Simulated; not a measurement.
## InSe/InSe (GaSe type bilayer): band gap by G0W0 on PBEsol

Aim: the quasiparticle gap of InSe/InSe (GaSe type bilayer), starting from PBEsol.

Program: an electronic-structure code. Level of theory: PBEsol, then G0W0 on it, plane waves, PAW. Results are calculated unless marked as measured.

Most raw output is cut from this account.

**1. Set-up**

The cell holds 8 atoms: 4 In and 4 Se. Cell: a = 4.090 Å, b = 4.090 Å, c = 54.800 Å, α = 90.0°, β = 90.0°, γ = 120.0°. It derives from In1Se1. Regions: layer 1 (InSe), 4 atoms (2 In and 2 Se); layer 2 (InSe), 4 atoms (2 In and 2 Se). Vacuum lies along c.

The start is a generated structure, not a measured one. At the settings of the band run the largest force is still 0.06 eV/Å. The Coulomb interaction is cut off across the vacuum.

The logs state that the PAW files were generated under PBE.

**2. Relaxing the structure**

The structure is relaxed first.

This step: DFT, PBEsol-D3(BJ), plane waves, PAW; PAW set soft_1.

Contents of input.yaml:

```yaml
crystal:
  lattice:
    - [4.09, 0.0, 0.0]
    - [-2.045, 3.5420439015, 0.0]
    - [0.0, 0.0, 54.8]
  atoms:
    - { symbol: In, position: [0.3333333333, 0.6666666667, 0.448540146] }
    - { symbol: In, position: [0.3333333333, 0.6666666667, 0.3970802919] }
    - { symbol: Se, position: [0.6666666667, 0.3333333333, 0.4717153284] }
    - { symbol: Se, position: [0.6666666667, 0.3333333333, 0.3739051095] }
    - { symbol: In, position: [0.6666666667, 0.3333333333, 0.6029197081] }
    - { symbol: In, position: [0.6666666667, 0.3333333333, 0.551459854] }
    - { symbol: Se, position: [0.0, 0.0, 0.6260948905] }
    - { symbol: Se, position: [0.0, 0.0, 0.5282846716] }
  periodic: [true, true, false]
kpoints:
  mp_grid: { grid: [6, 6, 1] }
hamiltonian:
  xc: pbesol
  dispersion: d3bj
  pseudopotentials: { kind: paw, paw: { folder: soft_1 }, xc_functional: pbe }
scf:
  occupations: { method: fermi_dirac, width: 0.02 }
relax:
  f_tol: 0.01
  max_steps: 100
  cell: {}
```

On the command line:

```console
$ dft run input.yaml --threads 2 --pin off --max-ram 92160MiB --backend cuda --events-out ev --progress --plain --runs-dir out --devices 1 --max-vram 13GiB
```

Wall time 27 s (1 × NVIDIA H100 80GB HBM3 (shared by 6 runs) with 2 threads of AMD EPYC 7R13 (Zen 3), shared host); peak memory 1.1 GiB.

Relaxation path:

| step | energy less that of the first step (eV) | largest force component (eV/Å) | volume (Å³) |
| --- | --- | --- | --- |
| 1 | 0.0000 | 0.3095 | 793.89 |
| 2 | -0.1398 | 0.3239 | 748.65 |
| 3 | -0.2126 | 0.1830 | 736.59 |
| 4 | -0.2173 | 0.0685 | 751.05 |
| 5 | -0.2215 | 0.0108 | 743.74 |
| 6 | -0.2218 | 0.0030 | 743.15 |
| 7* | -0.2204 | 0.0029 | 743.15 |

Relaxation steps marked * repeat the geometry before them on a plane-wave basis chosen anew for their cell, so energy and pressure can jump there.

The run keeps the 6 symmetry operations that it works with, so distortions that break them were not tested.

| cell as run | before | after | change |
| --- | --- | --- | --- |
| a (Å) | 4.090 | 3.957 | -3.2 % |
| b (Å) | 4.090 | 3.957 | -3.2 % |

The atoms that moved most (Å, along periodic axes as changes of fractional coordinates times the final cell, across vacuum about the mean position):

| atom | dx | dy | dz | length |
| --- | --- | --- | --- | --- |
| In2 | 0.000 | 0.000 | 0.219 | 0.219 |
| In5 | 0.000 | 0.000 | -0.218 | 0.218 |
| Se4 | 0.000 | 0.000 | 0.193 | 0.193 |
| Se7 | 0.000 | 0.000 | -0.192 | 0.192 |
| Se8 | 0.000 | 0.000 | -0.173 | 0.173 |
| Se3 | 0.000 | 0.000 | 0.172 | 0.172 |
| In1 | 0.000 | 0.000 | 0.151 | 0.151 |
| In6 | 0.000 | 0.000 | -0.151 | 0.151 |

The program's warnings for this run: band table not solved further.

**3. The PBEsol band structure**

Levels along a band path and on the mesh show where this functional puts the band edges.

This step: DFT, PBEsol, plane waves, PAW; PAW set soft_1.

The cell differs from the one that the last finished run ended in (c 54.800 → 50.100 Å).

Contents of input.yaml:

```yaml
crystal:
  lattice:
    - [3.9571502013, 0.0, 0.0]
    - [-1.9785751006, 3.4269926009, 0.0]
    - [0.0, 0.0, 50.1]
  atoms:
    - { symbol: In, position: [0.3333333333, 0.6666666667, 0.446724869] }
    - { symbol: In, position: [0.3333333333, 0.6666666667, 0.3917908252] }
    - { symbol: Se, position: [0.6666666667, 0.3333333333, 0.472484368] }
    - { symbol: Se, position: [0.6666666667, 0.3333333333, 0.3659191446] }
    - { symbol: In, position: [0.6666666667, 0.3333333333, 0.6082105793] }
    - { symbol: In, position: [0.6666666667, 0.3333333333, 0.553272518] }
    - { symbol: Se, position: [0.0, 0.0, 0.6340808554] }
    - { symbol: Se, position: [0.0, 0.0, 0.5274798219] }
  periodic: [true, true, false]
kpoints:
  mp_grid: { grid: [6, 6, 1] }
  band_path:
    path:
      - [0, 0, 0]
      - [0.5, 0, 0]
      - [0.3333333333333, 0.3333333333333, 0]
      - [0, 0, 0]
    npoints: 10
hamiltonian:
  xc: pbesol
  pseudopotentials: { kind: paw, paw: { folder: soft_1 }, xc_functional: pbe }
scf:
  occupations: { method: fermi_dirac, width: 0.02 }
  n_extra_bands: 6
output:
  eigenvalues: true
  forces: true
  stress: true
  write_density: true
  write_potential: true
  elf: true
  volumetric_format: npy
```

It took 13 s on 1 × NVIDIA H100 80GB HBM3 (shared by 6 runs) with 2 threads; peak memory 1.3 GiB; 13 s of CPU time.

This step gave:

```yaml
filled_bands: 58
gap: 1.125 eV
valence_top_at: k = (0.067, 0.067, 0.000)
conduction_bottom_at: Γ
least_direct_gap: 1.231 eV
cell_height: 50.10 Å
thickness_between_outer_atoms: 13.43 Å
ionisation_potential_top_face: 5.586 eV
electron_affinity_top_face: 4.461 eV
```

Over mesh and path the gap is 1.125 eV, from k = (0.067, 0.067, 0.000) to k = Γ. The least direct gap found is 1.231 eV, at k = Γ. On the 6×6×1 mesh alone the same run gives 1.175 eV, so that mesh misses an edge of PBEsol: 1.175 − 1.125 = +0.050 eV.

The electronic bands at the labelled points (eV, zero at the top of the highest nominally filled band):

| point | band 55 | band 56 | band 57 | band 58 | band 59 | band 60 | band 61 | band 62 |
| --- | --- | --- | --- | --- | --- | --- | --- | --- |
| Γ | -0.75 | -0.68 | -0.68 | -0.11 | 1.12 | 1.92 | 2.53 | 2.65 |
| halfway | -1.33 | -1.18 | -0.62 | -0.32 | 2.31 | 2.43 | 2.57 | 2.81 |
| M | -1.80 | -1.62 | -1.43 | -1.29 | 1.61 | 1.71 | 2.12 | 2.31 |
| halfway | -1.98 | -1.78 | -1.36 | -1.28 | 2.08 | 2.20 | 2.48 | 2.71 |
| K | -1.90 | -1.75 | -1.56 | -1.33 | 1.94 | 2.07 | 2.82 | 2.87 |
| halfway | -1.75 | -1.67 | -0.60 | -0.43 | 2.68 | 2.85 | 2.92 | 3.00 |
| Γ | -0.75 | -0.68 | -0.68 | -0.11 | 1.12 | 1.92 | 2.53 | 2.65 |

Valence density in the ca plane at fractional y = 0.333, with atoms of Se and In within 0.2 Å of it. It is the smooth field of the valence electrons, not physical close to the nuclei.

Ten steps, logarithmic in the rise over the least value, from '0' (0 e/Å³) to '9' (35 e/Å³), each cell a mean:
```
00000000000000000011111100000000111110000001
00000000000000000123432100000000123431000001
00000000000000000137973100000000138962100001
00000000000000000137973100000000148962100001
00000000000000000123542100000000124532000001
00000000000000000011221100000000112211000001
00000000000000000000111100000000111000000011
00000000000000000000000110000001100000000111
00000000000000000000000110000001100000000111
00000000000000000000001000000000110000000011
```
Columns run along c (16.0 Å, from fractional 0.22 to 0.54 of the cell), rows up along a (4.0 Å). Atoms in or near the plane, at fractional coordinates: Se at (0.47, 0.67), Se at (0.37, 0.67).

ELF in the ca plane at fractional y = 0.333, with atoms of Se and In within 0.2 Å of it. It is the smooth field of the valence electrons, not physical close to the nuclei.

Ten even steps from '0' (0.00) to '9' (0.87), each cell a mean:
```
00000000000000135788887532111223578887301344
00000000000001358998788742000125787799720122
00000000000001479996247752000025773279930012
00000000000001479995137752000025772269940012
00000000000001368998778742000125787789720112
00000000000000136888887532111123688887301243
00000000000000012456664322333322346653013666
00000000000000000001222223354322222110025777
00000000000000000001122223354322222100026777
00000000000000001345553222343322245542014677
```
Columns run along c (16.0 Å, from fractional 0.22 to 0.54 of the cell), rows up along a (4.0 Å). Atoms in or near the plane, at fractional coordinates: Se at (0.47, 0.67), Se at (0.37, 0.67).

**4. One-shot GW**

G0W0 replaces the xc potential by a self-energy built once from the orbitals of the start. Levels are corrected in the window of bands that the input names, at points of the mesh.

This step: G0W0 on PBEsol, plane waves, PAW; PAW set soft_1.

input.yaml, the sections that differ from step 3:

```yaml
kpoints:
  mp_grid: { grid: [6, 6, 1] }
scf:
  occupations: { method: fixed }
  convergence: { dr2_threshold: 1.0e-10 }
gw:
  n_empty_bands: 1103
  ecut_chi: 80.0
  qp_bands: [v2, c2]
  qp_kpoints: band_edges
  screening: { model: contour_deformation }
# crystal, hamiltonian: as in step 3
# output: removed
```

Wall time 2.2 min (1 × NVIDIA H100 80GB HBM3 (shared by 6 runs) with 2 threads); peak memory 4.8 GiB.

Numbers from this step:

```yaml
bands_summed: 1161
plane_waves_in_the_screening_matrix: 1051
q_points_in_the_mesh: 36
g0w0_gap_over_the_corrected_points: 2.086 eV
k_of_the_valence_top: 0, 0, 0
k_of_the_conduction_bottom: 0, 0, 0
starting_gap_on_the_mesh: 1.175 eV
z_at_the_valence_top: 0.7532
z_at_the_conduction_bottom: 0.7771
least_direct_g0w0_gap_over_the_corrected_points: 2.086 eV
```

Over 6 of 7 irreducible mesh points the G0W0 gap is 2.086 eV, direct, at k = Γ. The PBEsol gap of this run on the mesh is 1.175 eV. Other states bound it: the two that bound the G0W0 gap lie 1.231 eV apart in PBEsol, so state for state the correction is 2.086 − 1.231 = +0.855 eV, while gap against gap it is 2.086 − 1.175 = +0.911 eV. The program's warnings for this run: eigensolver not converged.

Labels follow the order of the start: v1 is the top filled band, c1 the lowest empty one; levels that stay degenerate share a row, the window can cut a multiplet, doubted levels are not marked in this list, bands outside the window were not corrected, and the list may be a part of the corrected levels. The levels before and after the correction (eV, zero at the valence-band top of each column):

|  | conduction bottom | valence top |
| --- | --- | --- |
| Kohn-Sham | 1.17 | 0.00 |
| G0W0 | 2.09 | 0.00 |

|  | level | occupation | energy (eV) |
| --- | --- | --- | --- |
| Kohn-Sham | Γ v2 | 2 | -0.626 |
| Kohn-Sham | Γ v1 | 2 | -0.056 |
| Kohn-Sham | Γ c1 | 0 | 1.175 |
| Kohn-Sham | Γ c2 | 0 | 1.970 |
| G0W0 | Γ v2 | 2 | -0.652 |
| G0W0 | Γ v1 | 2 | 0.000 |
| G0W0 | Γ c1 | 0 | 2.086 |
| G0W0 | Γ c2 | 0 | 2.965 |

The parts of the quasiparticle energy for the two states that bound the G0W0 gap, in eV on the run's own scale (QP = start + Σx + Σc − Vxc, with Σc at the quasiparticle energy):

| edge | k | band | start | Σx | Σc | Vxc | Z | QP |
| --- | --- | --- | --- | --- | --- | --- | --- | --- |
| valence top | Γ | 58 | −5.699 | −15.341 | 0.926 | −14.007 | 0.753 | −6.108 |
| conduction bottom | Γ | 59 | −4.468 | −10.427 | −2.976 | −13.850 | 0.777 | −4.021 |

**5. Spin-orbit coupling in PBEsol**

This run has two-component orbitals with spin-orbit coupling.

This step: DFT, PBEsol with spin-orbit coupling, plane waves, PAW; PAW set soft_1.

input.yaml: that of step 4 with these lines changed.

```diff
@@ -17,13 +17,21 @@
   mp_grid: { grid: [6, 6, 1] }
+  band_path:
+    path:
+      - [0.0, 0.0, 0.0]
+      - [0.5, 0.0, 0.0]
+      - [0.3333333333, 0.3333333333, 0.0]
+      - [0.0666666667, 0.0666666667, 0.0]
+    npoints: 1
 hamiltonian:
   xc: pbesol
-  pseudopotentials: { kind: paw, paw: { folder: soft_1 }, xc_functional: pbe }
+  pseudopotentials: { kind: paw_fr, paw: { folder: soft_1 }, xc_functional: pbe }
 scf:
-  occupations: { method: fixed }
-  convergence: { dr2_threshold: 1.0e-10 }
-gw:
-  n_empty_bands: 1103
-  ecut_chi: 80.0
-  qp_bands: [v2, c2]
-  qp_kpoints: band_edges
-  screening: { model: contour_deformation }
+  occupations: { method: fermi_dirac, width: 0.02 }
+  n_extra_bands: 12
+magnetization:
+  noncollinear: true
+  spin_orbit: true
+output:
+  eigenvalues: true
+  forces: true
+  stress: true
```

Elapsed: 12 s, on 1 × NVIDIA H100 80GB HBM3 (shared by 6 runs) with 2 threads; peak memory 1.4 GiB; 16 s of CPU time.

Numbers from this step:

```yaml
gap: 1.105 eV
valence_top_at: k = (0.067, 0.067, 0.000)
conduction_bottom_at: Γ
least_direct_gap: 1.192 eV
cell_height: 50.10 Å
thickness_between_outer_atoms: 13.43 Å
ionisation_potential_top_face: 5.557 eV
electron_affinity_top_face: 4.452 eV
```

Over mesh and listed points the gap is 1.105 eV, from k = (0.067, 0.067, 0.000) to k = Γ. The least direct gap found is 1.192 eV, at k = Γ. On the 6×6×1 mesh alone the same run gives 1.160 eV, so that mesh misses an edge of PBEsol+SOC: 1.160 − 1.105 = +0.055 eV. PBEsol+SOC against PBEsol: 1.105 − 1.125 = −0.020 eV, with the same mesh, set of files (read in its fully relativistic form for the spin-orbit run) and cutoff, and both edges at the same k points. The spin-orbit run sees mesh and listed points alone, so its gap is an upper bound: the coupling can move an edge off these points, the more so as this crystal has no centre of inversion, and the change over the zone, its sign included where it is small, is not known.

**6. The runs together**

Each gap is the least one over the points named; times are wall times on shared hosts, not benchmarks. A G0W0 time includes the run's own self-consistent start. Runs with listed points see these and the mesh alone, so an edge that moves elsewhere is missed. Rows marked * are further runs, not shown as steps, whose inputs differ from the G0W0 step on the same start in the columns given; solver thresholds can differ too.

| level | mesh | files, cutoff | bands summed, screening | points | gap (eV) | valence top | conduction bottom | least direct gap (eV) | time |
| --- | --- | --- | --- | --- | --- | --- | --- | --- | --- |
| PBEsol | 6×6×1 | soft_1 PAW, 420 eV | - | mesh and path | 1.125 | (0.067, 0.067, 0.000) | Γ | 1.231 | 13 s |
| PBEsol+SOC | 6×6×1 | soft_1 PAW, 420 eV | - | mesh and listed points | 1.105 | (0.067, 0.067, 0.000) | Γ | 1.192 | 12 s |
| G0W0@PBEsol* | 6×6×1 | soft_1 PAW, 420 eV | 508, 44 eV | 6 of 7 irreducible mesh points | 2.051 | (0.000, 0.167, 0.000) | Γ | 2.069 | 75 s |
| G0W0@PBEsol | 6×6×1 | soft_1 PAW, 420 eV | 1161, 80 eV | 6 of 7 irreducible mesh points | 2.086 | Γ | Γ | 2.086 | 2.2 min |

**7. Results**

```yaml
pbesol_gap_over_mesh_and_path: 1.125 eV, from k = (0.067, 0.067, 0.000) to k = Γ
g0w0_pbesol_gap_over_6_of_7_irreducible_mesh_points: 2.086 eV, direct, at k = Γ
pbesol_soc_gap_over_mesh_and_listed_points: 1.105 eV
gw_settings: 6×6×1 mesh, 1103 empty bands, screening to 80 eV, PAW set soft_1 files
known_limits: finite bands, screening cutoff and k mesh; no spin-orbit coupling in G0W0; d shells not analysed
```

Over 6 of 7 irreducible mesh points the G0W0 gap is 2.086 eV, direct, at k = Γ. The PBEsol gap of this run on the mesh is 1.175 eV. Other states bound it: the two that bound the G0W0 gap lie 1.231 eV apart in PBEsol, so state for state the correction is 2.086 − 1.231 = +0.855 eV, while gap against gap it is 2.086 − 1.175 = +0.911 eV. The valence state moves by −6.108 − (−5.699) = −0.409 eV and the conduction state by −4.021 − (−4.468) = +0.447 eV, on the run's own scale; how far single levels stand from their limit in bands is not shown. Over mesh and path, PBEsol puts the valence top at k = (0.067, 0.067, 0.000), where no G0W0 correction was computed. The G0W0 gap over the whole zone is therefore not known from this run; at its settings it can only be equal to or under the 2.086 eV found, and no correction is carried over from another point. For the start itself the gap is 1.125 eV over mesh and path and 1.175 eV on the mesh of the G0W0 run. From 508 bands and 44 eV to 1161 bands and 80 eV the gap moves by 2.086 − 2.051 = +0.035 eV; bands and screening cutoff rise together, so their parts are not told apart. The states that bound the gap change along the series, so no limit is drawn and it is not known. PBEsol+SOC against PBEsol: 1.105 − 1.125 = −0.020 eV, with the same mesh, set of files (read in its fully relativistic form for the spin-orbit run) and cutoff, and both edges at the same k points. The spin-orbit run sees mesh and listed points alone, so its gap is an upper bound: the coupling can move an edge off these points, the more so as this crystal has no centre of inversion, and the change over the zone, its sign included where it is small, is not known. What spin-orbit coupling does to the G0W0 levels was not computed, so no sum with the G0W0 gap is formed. For the G0W0 step: the program's warnings for this run: eigensolver not converged. The G0W0 runs are scalar-relativistic. One-shot GW is known to converge slowly in bands for compounds with shallow d shells. The cell holds In; the filling of the d shell and its place against the gap were not analysed here. No pair of G0W0 runs that differ in the mesh alone is shown (6×6×1 is a supercell whose nearest images lie 24 Å apart), so the error from the mesh is not known here. G0W0 is shown with one set of atomic data (soft_1 PAW), so the error from the files is not known here.

[Paths, hosts, dates, memory and timing lines, banners, echoed tables and standing remarks are left out of the program output.]

[Logs are printed without paths, hosts, clocks, repeated set-up lines and the standing remarks that a program may print on its own settings, such as how far it seeks lower states.]

[Runs of the session that timed out or met a known fault of the program may be left out.]

[Cells called generated may have been cut or substituted from an entry of the Crystallography Open Database or the Materials Project.]

[Hosts, paths, dates, database ids (printed as entryN), source tags and the programs' standing remarks are cut or masked in the printed files.]
